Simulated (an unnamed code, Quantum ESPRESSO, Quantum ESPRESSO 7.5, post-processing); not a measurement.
## honeycomb PbTe, 1 layer in an electric field

Aim: how honeycomb PbTe, 1 layer screens a field along its normal, and what the field does to its bands.

Calculated with Quantum ESPRESSO 7.5; plane-wave DFT, vdW-DF-cx, GBRV ultrasoft pseudopotentials made under PBE (geometry and cross-check by the unnamed code with PAW datasets; geometry under PBE).

Report form: the programs' logs are mostly left out.

## 1. Starting point

The cell holds 2 atoms: 1 Te and 1 Pb. Cell: a = 4.290 Å, b = 4.290 Å, c = 18.700 Å, α = 90.0°, β = 90.0°, γ = 120.0°. It derives from PbTe. Vacuum lies along c.

This sheet is a model structure: its symmetry is held, and its stability is not tested here.

## 2. Relaxation with the unnamed code

A relaxation in the unnamed code fixes the structure of this slab for the runs on it.

input.yaml

```yaml
crystal:
  lattice:
    - [4.29, 0.0, 0.0]
    - [-2.145, 3.7152489822, 0.0]
    - [0.0, 0.0, 18.7]
  atoms:
    - { symbol: Te, position: [0.6666666667, 0.3333333333, 0.4545454545] }
    - { symbol: Pb, position: [0.3333333333, 0.6666666667, 0.5454545455] }
kpoints:
  mp_grid: { grid: [6, 6, 1] }
hamiltonian:
  xc: pbe
scf:
  occupations: { method: fermi_dirac, width: 0.05 }
  convergence: { dr2_threshold: 1.0e-08 }
efield:
  axis: 3
  dipole_correction: true
  ramp_position: 0.97
  ramp_width: 0.04
relax:
  f_tol: 0.01
  cell: { fix: [c, alpha, beta] }
output:
  write_potential: true
  write_density: true
  volumetric_format: npy
```

Run with:

```
dft run input.yaml --threads 4 --pin off --max-ram 8192MiB --backend cpu --events-out ev --progress --plain --runs-dir out
```

Elapsed: 9.3 s, on 4 threads of Arm Neoverse N1, shared host; peak memory 0.59 GiB; 34 s of CPU time.

Relaxation path:

```tsv
step	energy less that of the first step (eV)	largest force component (eV/Å)	pressure (GPa)	volume (Å³)
1	0.0000	0.0284	0.11	298.05
2	-0.0018	0.0166	0.04	300.86
3	-0.0022	0.0633	0.03	305.90
4	-0.0026	0.0080	-0.01	305.02
5*	-0.0028	0.0081	-0.01	305.02
```

Relaxation steps marked * repeat the geometry before them on a plane-wave basis chosen anew for their cell, so energy and pressure can jump there.

Forces are held to the 6 operations that the run works with; a distortion that breaks them can't arise in this run.

```tsv
cell as run	before	after	change
a (Å)	4.290	4.340	+1.2 %
b (Å)	4.290	4.340	+1.2 %
```

Final coordinates:

```cif
data_structure
_symmetry_space_group_name_H-M 'P 1'
_symmetry_Int_Tables_number 1
_cell_length_a 4.3399
_cell_length_b 4.3399
_cell_length_c 18.7000
_cell_angle_alpha 90.000
_cell_angle_beta 90.000
_cell_angle_gamma 120.000
_cell_volume 305.02
loop_
_atom_site_label
_atom_site_type_symbol
_atom_site_fract_x
_atom_site_fract_y
_atom_site_fract_z
_atom_site_occupancy
Te1 Te 0.66667 0.33333 0.45502 1
Pb2 Pb 0.33333 0.66667 0.54498 1
```

Numbers from this step:

| Item | Value |
| --- | --- |
| free energy | -18886.7685 eV |
| Fermi energy | -1.272 eV |
| gap by band count | 1.608 eV |
| symmetry operations | 6 |
| dipole along the normal | 0.1249 e·Å |
| vacuum level at the upper face over a Fermi level inside the gap | 3.489 eV |
| vacuum level at the lower face over a Fermi level inside the gap | 4.875 eV |

## 3. Ground state: no field

The zero-field run is the reference. tefield and dipfield are on already, so that all runs share k-points and boundary.

Level of this step: plane-wave DFT, vdW-DF-cx, GBRV ultrasoft pseudopotentials made under PBE (Quantum ESPRESSO 7.5). input_dft overrides the functional of the files.

f0.in

```
&control
  prefix = 'f0'
  outdir = './out'
  pseudo_dir = './pseudo'
  calculation = 'scf'
  tprnfor = .true.
  tefield = .true.
  dipfield = .true.
/
&system
  ibrav = 0
  nat = 2
  ntyp = 2
  ecutwfc = 40
  ecutrho = 200
  input_dft = 'vdw-df-cx'
  occupations = 'smearing'
  smearing = 'fd'
  degauss = 0.004
  edir = 3
  emaxpos = 0.97
  eopreg = 0.04
  eamp = 0.0
/
&electrons
  conv_thr = 1e-09
  mixing_beta = 0.4
  electron_maxstep = 120
  mixing_mode = 'plain'
/
ATOMIC_SPECIES
  Te  127.6000  te_pbe_v1.uspp.F.UPF
  Pb  207.2000  pb_pbe_v1.uspp.F.UPF
CELL_PARAMETERS angstrom
  4.33985851211614 0.00000000000000 0.00000000000000
  -2.16992925605807 3.75842772032271 -0.00000000000000
  0.00000000000000 0.00000000000000 18.70000000000000
ATOMIC_POSITIONS crystal
  Te  0.666666666667 0.333333333333 0.455019670102
  Pb  0.333333333333 0.666666666667 0.544980329898
K_POINTS automatic
  6 6 1 0 0 0
```

Run with:

```
OMP_NUM_THREADS=1 mpirun -n 4 pw.x -nk 2 -in f0.in > f0.out
```

This step gave:

| Item | Value |
| --- | --- |
| free energy | -2587.9818 eV |
| Fermi energy | -1.655 eV |
| dipole along the normal | 0.1241 e·Å |
| valence top, on the run's zero | -2.466 eV |
| conduction bottom, on the run's zero | -0.8913 eV |
| gap by band count | 1.574 eV |

The run needed 13 iterations to bring the estimated error under 1e-09 Ry; the largest force on any atom, held or free, is 0.14 eV/Å.

## 4. Electrostatic potential

The vacuum level is read from the electrostatic potential (plot_num = 11), averaged over planes.

f0.pot.in

```
&inputpp
  prefix = 'f0'
  outdir = './out'
  filplot = 'f0.pot.dat'
  plot_num = 11
/
```

Run with:

```
OMP_NUM_THREADS=1 mpirun -n 4 pp.x -in f0.pot.in > f0.pot.out
```

Read from the output:

| Item | Value |
| --- | --- |
| slope of the potential above | 3.51e-4 eV/Å |
| upper vacuum line continued to the top atoms, over the valence top | 4.425 eV |
| slope of the potential below | -8.11e-5 eV/Å |
| lower vacuum line continued to the bottom atoms, over the valence top | 5.803 eV |
| vacuum level at the upper face over the valence top of the mesh | 4.427 eV |
| vacuum level at the lower face over the valence top of the mesh | 5.803 eV |

The vacuum is flat to 0.4 meV/Å, so its level is well defined. Inside the slab the curve depends on the local part of the pseudopotentials; only the vacuum level has a meaning of its own.

## 5. Bands along a path: no field

The density is frozen and the levels are solved along a path.

f0.bands.in is the input of step 3 with these lines changed:

```diff
@@ -1,7 +1,6 @@
 &control
-  prefix = 'f0'
+  prefix = 'f0.bands'
   outdir = './out'
   pseudo_dir = './pseudo'
-  calculation = 'scf'
-  tprnfor = .true.
+  calculation = 'bands'
   tefield = .true.
@@ -23,8 +22,9 @@
   eamp = 0.0
+  nbnd = 16
 /
 &electrons
-  conv_thr = 1e-09
+  conv_thr = 1e-07
   mixing_beta = 0.4
   electron_maxstep = 120
-  mixing_mode = 'plain'
+  mixing_mode = 'local-TF'
 /
@@ -40,3 +40,7 @@
   Pb  0.333333333333 0.666666666667 0.544980329898
-K_POINTS automatic
-  6 6 1 0 0 0
+K_POINTS crystal_b
+4
+  0.0000000000 0.0000000000 0.0000000000 14
+  0.5000000000 0.0000000000 0.0000000000 14
+  0.3333333333 0.3333333333 0.0000000000 14
+  0.0000000000 0.0000000000 0.0000000000 1
```

Run with:

```
cp -r out/f0.save out/f0.bands.save
cp out/f0.xml out/f0.bands.xml
OMP_NUM_THREADS=1 mpirun -n 4 pw.x -nk 4 -in f0.bands.in > f0.bands.out
```

This step gave:

```
conduction bottom, on the run's zero : -0.8914 eV
```

Band numbers count within the set of bands kept for display. The electronic bands at the labelled points (eV, zero at the highest filled level of the SCF mesh; v1 is the highest filled band, c1 the lowest empty one):

```tsv
point	v4	v3	v2	v1	c1	c2	c3	c4
Γ	-6.53	-0.24	0.00	0.00	1.57	3.57	3.63	3.63
halfway	-6.76	-1.82	-0.61	-0.27	1.89	3.52	4.01	4.30
M	-7.41	-2.27	-1.06	-0.98	2.14	3.09	4.03	5.48
halfway	-7.47	-2.31	-1.50	-0.95	2.50	3.43	3.62	5.83
K	-7.56	-2.51	-1.47	-1.11	2.25	3.64	3.97	6.51
halfway	-6.86	-1.83	-1.24	-0.25	2.35	3.43	3.79	4.50
Γ	-6.53	-0.24	0.00	0.00	1.57	3.57	3.63	3.63
```

Along this path the valence top lies at Γ and the conduction bottom at Γ.

## 6. SCF with pw.x: field 0.1 V/Å

eamp is the field in Hartree atomic units (1 a.u. = 51.42 V/Å). With dipfield on, it is the field in the vacuum beside an isolated sheet. The run starts from the density of the one before.

f1.in is the input of step 3 with these lines changed:

```diff
@@ -1,3 +1,3 @@
 &control
-  prefix = 'f0'
+  prefix = 'f1'
   outdir = './out'
@@ -22,3 +22,3 @@
   eopreg = 0.04
-  eamp = 0.0
+  eamp = 0.00194469
 /
@@ -29,2 +29,3 @@
   mixing_mode = 'plain'
+  startingpot = 'file'
 /
```

Run with:

```
cp -r out/f0.save out/f1.save
OMP_NUM_THREADS=1 mpirun -n 4 pw.x -nk 2 -in f1.in > f1.out
```

This step gave:

| Quantity | Value |
| --- | --- |
| free energy | -2587.9962 eV |
| Fermi energy | -1.620 eV |
| dipole along the normal | 0.1645 e·Å |
| valence top, on the run's zero | -2.444 eV |
| conduction bottom, on the run's zero | -0.8412 eV |
| gap by band count | 1.603 eV |

The dipole goes from 0.1241 to 0.1645 e Å, 0.4047 e Å per V/Å.

## 7. Electrostatic potential

f1.pot.in

```
&inputpp
  prefix = 'f1'
  outdir = './out'
  filplot = 'f1.pot.dat'
  plot_num = 11
/
```

Run with:

```
OMP_NUM_THREADS=1 mpirun -n 4 pp.x -in f1.pot.in > f1.pot.out
```

Hardware: 4 MPI ranks.

Read from the output:

- slope of the potential above: 0.1003 eV/Å
- upper vacuum line continued to the top atoms, over the valence top: 4.275 eV
- slope of the potential below: 0.09990 eV/Å
- lower vacuum line continued to the bottom atoms, over the valence top: 5.933 eV

The slope in the vacuum is 0.100 eV/Å for an applied 0.10 V/Å, as it should be.

## 8. Self-consistent run: field 0.2 V/Å

f2.in is the input of step 6 with these lines changed:

```diff
@@ -1,3 +1,3 @@
 &control
-  prefix = 'f1'
+  prefix = 'f2'
   outdir = './out'
@@ -22,3 +22,3 @@
   eopreg = 0.04
-  eamp = 0.00194469
+  eamp = 0.00388938
 /
```

Run with:

```
cp -r out/f0.save out/f2.save
OMP_NUM_THREADS=1 mpirun -n 4 pw.x -nk 2 -in f2.in > f2.out
```

Numbers from this step:

```
free energy                          : -2588.0147 eV
Fermi energy                         : -1.587 eV
dipole along the normal              : 0.2049 e·Å
valence top, on the run's zero       : -2.425 eV
conduction bottom, on the run's zero : -0.7947 eV
gap by band count                    : 1.631 eV
```

The dipole goes from 0.1241 to 0.2049 e Å, 0.4041 e Å per V/Å.

## 9. Potential by pp.x

f2.pot.in

```
&inputpp
  prefix = 'f2'
  outdir = './out'
  filplot = 'f2.pot.dat'
  plot_num = 11
/
```

Run with:

```
OMP_NUM_THREADS=1 mpirun -n 4 pp.x -in f2.pot.in > f2.pot.out
```

This step gave:

* slope of the potential above: 0.2002 eV/Å
* upper vacuum line continued to the top atoms, over the valence top: 4.129 eV
* slope of the potential below: 0.1999 eV/Å
* lower vacuum line continued to the bottom atoms, over the valence top: 6.066 eV

The slope in the vacuum is 0.200 eV/Å for an applied 0.20 V/Å, as it should be.

## 10. Band structure: field 0.2 V/Å

f2.bands.in is the input of step 5 with these lines changed:

```diff
@@ -1,3 +1,3 @@
 &control
-  prefix = 'f0.bands'
+  prefix = 'f2.bands'
   outdir = './out'
@@ -21,3 +21,3 @@
   eopreg = 0.04
-  eamp = 0.0
+  eamp = 0.00388938
   nbnd = 16
```

Run with:

```
cp -r out/f2.save out/f2.bands.save
cp out/f2.xml out/f2.bands.xml
OMP_NUM_THREADS=1 mpirun -n 4 pw.x -nk 4 -in f2.bands.in > f2.bands.out
```

Hardware: 4 MPI ranks.

Band numbers count within the set of bands kept for display. Electronic bands along the path, in eV, zero at the highest filled level of the SCF mesh; v1 is the highest filled band, c1 the lowest empty one:

```tsv
point	v4	v3	v2	v1	c1	c2	c3	c4
Γ	-6.52	-0.26	0.00	0.00	1.63	3.64	3.64	3.97
halfway	-6.75	-1.82	-0.61	-0.27	1.93	3.59	4.02	4.65
M	-7.41	-2.28	-1.06	-0.98	2.15	3.12	4.03	5.60
halfway	-7.46	-2.31	-1.51	-0.95	2.51	3.46	3.64	5.97
K	-7.55	-2.51	-1.48	-1.10	2.26	3.66	4.01	6.72
halfway	-6.85	-1.83	-1.24	-0.25	2.39	3.42	3.85	4.88
Γ	-6.52	-0.26	0.00	0.00	1.63	3.64	3.64	3.97
```

Upper empty bands that drop with the field can be states of the vacuum, held by the sawtooth; they depend on the cell's width.

Along this path the valence top lies at Γ and the conduction bottom at Γ.

## 11. SCF with pw.x: field -0.2 V/Å

f3.in is the input of step 8 with these lines changed:

```diff
@@ -1,3 +1,3 @@
 &control
-  prefix = 'f2'
+  prefix = 'f3'
   outdir = './out'
@@ -22,3 +22,3 @@
   eopreg = 0.04
-  eamp = 0.00388938
+  eamp = -0.00388938
 /
```

Run with:

```
cp -r out/f0.save out/f3.save
OMP_NUM_THREADS=1 mpirun -n 4 pw.x -nk 2 -in f3.in > f3.out
```

Numbers from this step:

```
free energy                          : -2587.9652 eV
Fermi energy                         : -1.736 eV
dipole along the normal              : 0.04235 e·Å
valence top, on the run's zero       : -2.514 eV
conduction bottom, on the run's zero : -1.005 eV
gap by band count                    : 1.509 eV
```

The dipole goes from 0.1241 to 0.0423 e Å, 0.4086 e Å per V/Å.

## 12. Potential by pp.x

f3.pot.in

```
&inputpp
  prefix = 'f3'
  outdir = './out'
  filplot = 'f3.pot.dat'
  plot_num = 11
/
```

Run with:

```
OMP_NUM_THREADS=1 mpirun -n 4 pp.x -in f3.pot.in > f3.pot.out
```

Numbers from this step:

- slope of the potential above: -0.1993 eV/Å
- upper vacuum line continued to the top atoms, over the valence top: 4.736 eV
- slope of the potential below: -0.2001 eV/Å
- lower vacuum line continued to the bottom atoms, over the valence top: 5.546 eV

The slope in the vacuum is -0.199 eV/Å for an applied -0.20 V/Å, as it should be.

Each curve counts from the valence top of its own run.

The runs together. Potential energy against z:

```tsv
z (Å)	potential at 0 V/Å (eV)	potential at 0.1 V/Å (eV)	potential at 0.2 V/Å (eV)	potential at -0.2 V/Å (eV)
0	5.46	5.09	4.73	6.20
1	5.80	5.18	4.57	7.05
2	5.80	5.28	4.77	6.85
3	5.80	5.38	4.97	6.65
4	5.80	5.48	5.16	6.45
5	5.80	5.58	5.36	6.25
6	5.75	5.63	5.51	6.00
7	5.10	5.06	5.02	5.19
8	9.11	9.10	9.10	9.11
9	7.75	7.75	7.75	7.74
10	-8.14	-8.14	-8.15	-8.14
11	-0.428	-0.421	-0.414	-0.440
12	4.03	4.08	4.13	3.93
13	4.38	4.52	4.66	4.12
14	4.42	4.65	4.89	3.97
15	4.43	4.76	5.09	3.78
16	4.43	4.86	5.29	3.58
17	4.43	4.96	5.49	3.38
18	4.43	5.06	5.69	3.18
```

## 13. Band structure: field -0.2 V/Å

f3.bands.in is the input of step 10 with these lines changed:

```diff
@@ -1,3 +1,3 @@
 &control
-  prefix = 'f2.bands'
+  prefix = 'f3.bands'
   outdir = './out'
@@ -21,3 +21,3 @@
   eopreg = 0.04
-  eamp = 0.00388938
+  eamp = -0.00388938
   nbnd = 16
```

Run with:

```
cp -r out/f3.save out/f3.bands.save
cp out/f3.xml out/f3.bands.xml
OMP_NUM_THREADS=1 mpirun -n 4 pw.x -nk 4 -in f3.bands.in > f3.bands.out
```

Band numbers count within the set of bands kept for display. The electronic bands at the labelled points (eV, zero at the highest filled level of the SCF mesh; v1 is the highest filled band, c1 the lowest empty one):

```tsv
point	v4	v3	v2	v1	c1	c2	c3	c4
Γ	-6.53	-0.24	0.00	0.00	1.51	2.96	3.62	3.62
halfway	-6.76	-1.82	-0.61	-0.27	1.86	3.35	3.83	4.00
M	-7.42	-2.27	-1.06	-0.98	2.13	3.05	4.02	5.20
halfway	-7.47	-2.31	-1.50	-0.96	2.48	3.40	3.60	5.51
K	-7.56	-2.52	-1.46	-1.11	2.24	3.62	3.92	6.14
halfway	-6.86	-1.83	-1.24	-0.25	2.30	3.44	3.63	4.03
Γ	-6.53	-0.24	0.00	0.00	1.51	2.96	3.62	3.62
```

Upper empty bands that drop with the field can be states of the vacuum, held by the sawtooth; they depend on the cell's width.

Along this path the valence top lies at Γ and the conduction bottom at Γ.

## 14. Valence density

plot_num = 0 writes the valence density.

f0.rho.in

```
&inputpp
  prefix = 'f0'
  outdir = './out'
  filplot = 'f0.rho.dat'
  plot_num = 0
/
```

Run with:

```
OMP_NUM_THREADS=1 mpirun -n 4 pp.x -in f0.rho.in > f0.rho.out
```

Numbers from this step:

```
electrons by integration : 20.00 e
```

Mean over planes. Valence density, planar mean against z:

z (Å), valence density, planar mean (e/Å³) and a bar:
```
      4.5      0.000 
      5.0      0.000 
      5.5      0.001 
      6.0      0.002 
      6.5      0.007 
      7.0      0.028 #
      7.5      0.092 ####
      8.0      0.160 ########
      8.5      0.183 #########
      9.0      0.218 ##########
      9.5      0.336 ################
     10.0      0.630 ##############################
     10.5      0.575 ###########################
     11.0      0.169 ########
     11.5      0.044 ##
     12.0      0.012 #
     12.5      0.004 
     13.0      0.001 
     13.5      0.000 
     14.0      0.000 
     14.5      0.000
```

Valence density in the ca plane at fractional y = 0.333, with atoms of Te within 0.2 Å of it. It is the smooth field of the valence electrons, not physical close to the nuclei.

Ten even steps from '0' (0.00 e/Å³) to '9' (0.48 e/Å³), each cell a mean:
```
00000000000000000146764321000000000000000000
00000000000000001489897310000000000000000000
00000000000000001694468410000000000000000000
00000000000000002694468410000000000000000000
00000000000000001498797310000000000000000000
00000000000000000247875321000000000000000000
00000000000000000012333332100000000000000000
00000000000000000001122443100000000000000000
00000000000000000000112443100000000000000000
00000000000000000012233332100000000000000000
```
Columns run along c (18.7 Å), rows up along a (4.3 Å). Atoms in or near the plane, at fractional coordinates: Te at (0.46, 0.67).

The density integrates to 20.000 electrons, as the 20 of the input ask.

## 15. Valence density

f2.rho.in

```
&inputpp
  prefix = 'f2'
  outdir = './out'
  filplot = 'f2.rho.dat'
  plot_num = 0
/
```

Run with:

```
OMP_NUM_THREADS=1 mpirun -n 4 pp.x -in f2.rho.in > f2.rho.out
```

## 16. Charge moved by a field of 0.2 V/Å

Read from the output:

| Property | Result |
| --- | --- |
| largest charge moved across a plane | 0.001152 e/Å² |
| dipole step | -0.8968 eV |

Planar mean against z:

```tsv
z (Å)	planar mean (e/Å³)
1	1.2e-8
2	8.3e-8
3	5.8e-7
4	4.1e-6
5	2.7e-5
6	1.3e-4
7	5.4e-4
8	3.2e-4
9	8.4e-5
10	-1.4e-4
11	-4.4e-4
12	-4.4e-4
13	-1.2e-4
14	-2.7e-5
15	-5.0e-6
16	-8.3e-7
17	-1.3e-7
18	-1.6e-8
```

Running integral, electrons below z against z:

```tsv
z (Å)	running integral, electrons below z (e/Å²)
2.0	4.6e-8
2.5	1.3e-7
3.0	3.3e-7
3.5	8.8e-7
4.0	2.3e-6
4.5	6.2e-6
5.0	1.6e-5
5.5	3.9e-5
6.0	9.0e-5
6.5	2.0e-4
7.0	4.2e-4
7.5	7.3e-4
8.0	9.4e-4
8.5	0.00108
9.0	0.00114
9.5	0.00115
10.0	0.00109
10.5	0.00101
11.0	8.5e-4
11.5	5.6e-4
12.0	3.0e-4
12.5	1.5e-4
13.0	7.2e-5
13.5	3.3e-5
14.0	1.4e-5
14.5	6.1e-6
15.0	2.5e-6
15.5	1.0e-6
16.0	3.9e-7
16.5	1.5e-7
17.0	5.5e-8
```

## 17. Polarisability from the dipole between 0 and 0.1 V/A

This step gave:

```
change of slope in the vacuum : 0.09991 eV/Å
polarisability a cell         : 5.833 Å³
sheet polarisability 4πα/A    : 4.494 Å
```

Change of the potential energy, second field less first against z:

z (Å), change of the potential energy, second field less first (eV) and a bar from the least value:
```
      0.0     -0.365 #######
      0.5     -0.670 
      1.0     -0.620 #
      1.5     -0.570 ##
      2.0     -0.520 ###
      2.5     -0.470 #####
      3.0     -0.420 ######
      3.5     -0.370 #######
      4.0     -0.321 ########
      4.5     -0.271 #########
      5.0     -0.221 ##########
      5.5     -0.172 ###########
      6.0     -0.124 #############
      6.5     -0.080 ##############
      7.0     -0.042 ##############
      7.5     -0.016 ###############
      8.0     -0.004 ###############
      8.5      0.001 ###############
      9.0      0.001 ###############
      9.5     -0.001 ###############
     10.0     -0.002 ###############
     10.5      0.000 ###############
     11.0      0.006 ################
     11.5      0.022 ################
     12.0      0.052 #################
     12.5      0.091 ##################
     13.0      0.135 ###################
     13.5      0.183 ####################
     14.0      0.231 #####################
     14.5      0.281 ######################
     15.0      0.331 #######################
     15.5      0.381 ########################
     16.0      0.431 #########################
     16.5      0.481 ###########################
     17.0      0.531 ############################
     17.5      0.581 #############################
     18.0      0.631 ##############################
     18.5     -0.005 ###############
```

## 18. Dipole against field

The dipole along the normal, dipole moment by applied field:

```tsv
applied field (V/Å)	dipole along the normal, dipole moment (e·Å)
-0.200	0.0423
0.000	0.124
0.100	0.165
0.200	0.205
```

[end of part 1 of 2]

[Logs are printed without paths, hosts, clocks, repeated set-up lines and the standing remarks that a program may print on its own settings, such as how far it seeks lower states.]

[Hosts, paths, dates, database ids (printed as entryN), source tags and the programs' standing remarks are cut or masked in the printed files.]

[Maps of the electrostatic potential energy from the unnamed code leave out the sawtooth potential of an applied field or a dipole correction, so their vacuum need not be flat; planar profiles and work functions include it.]
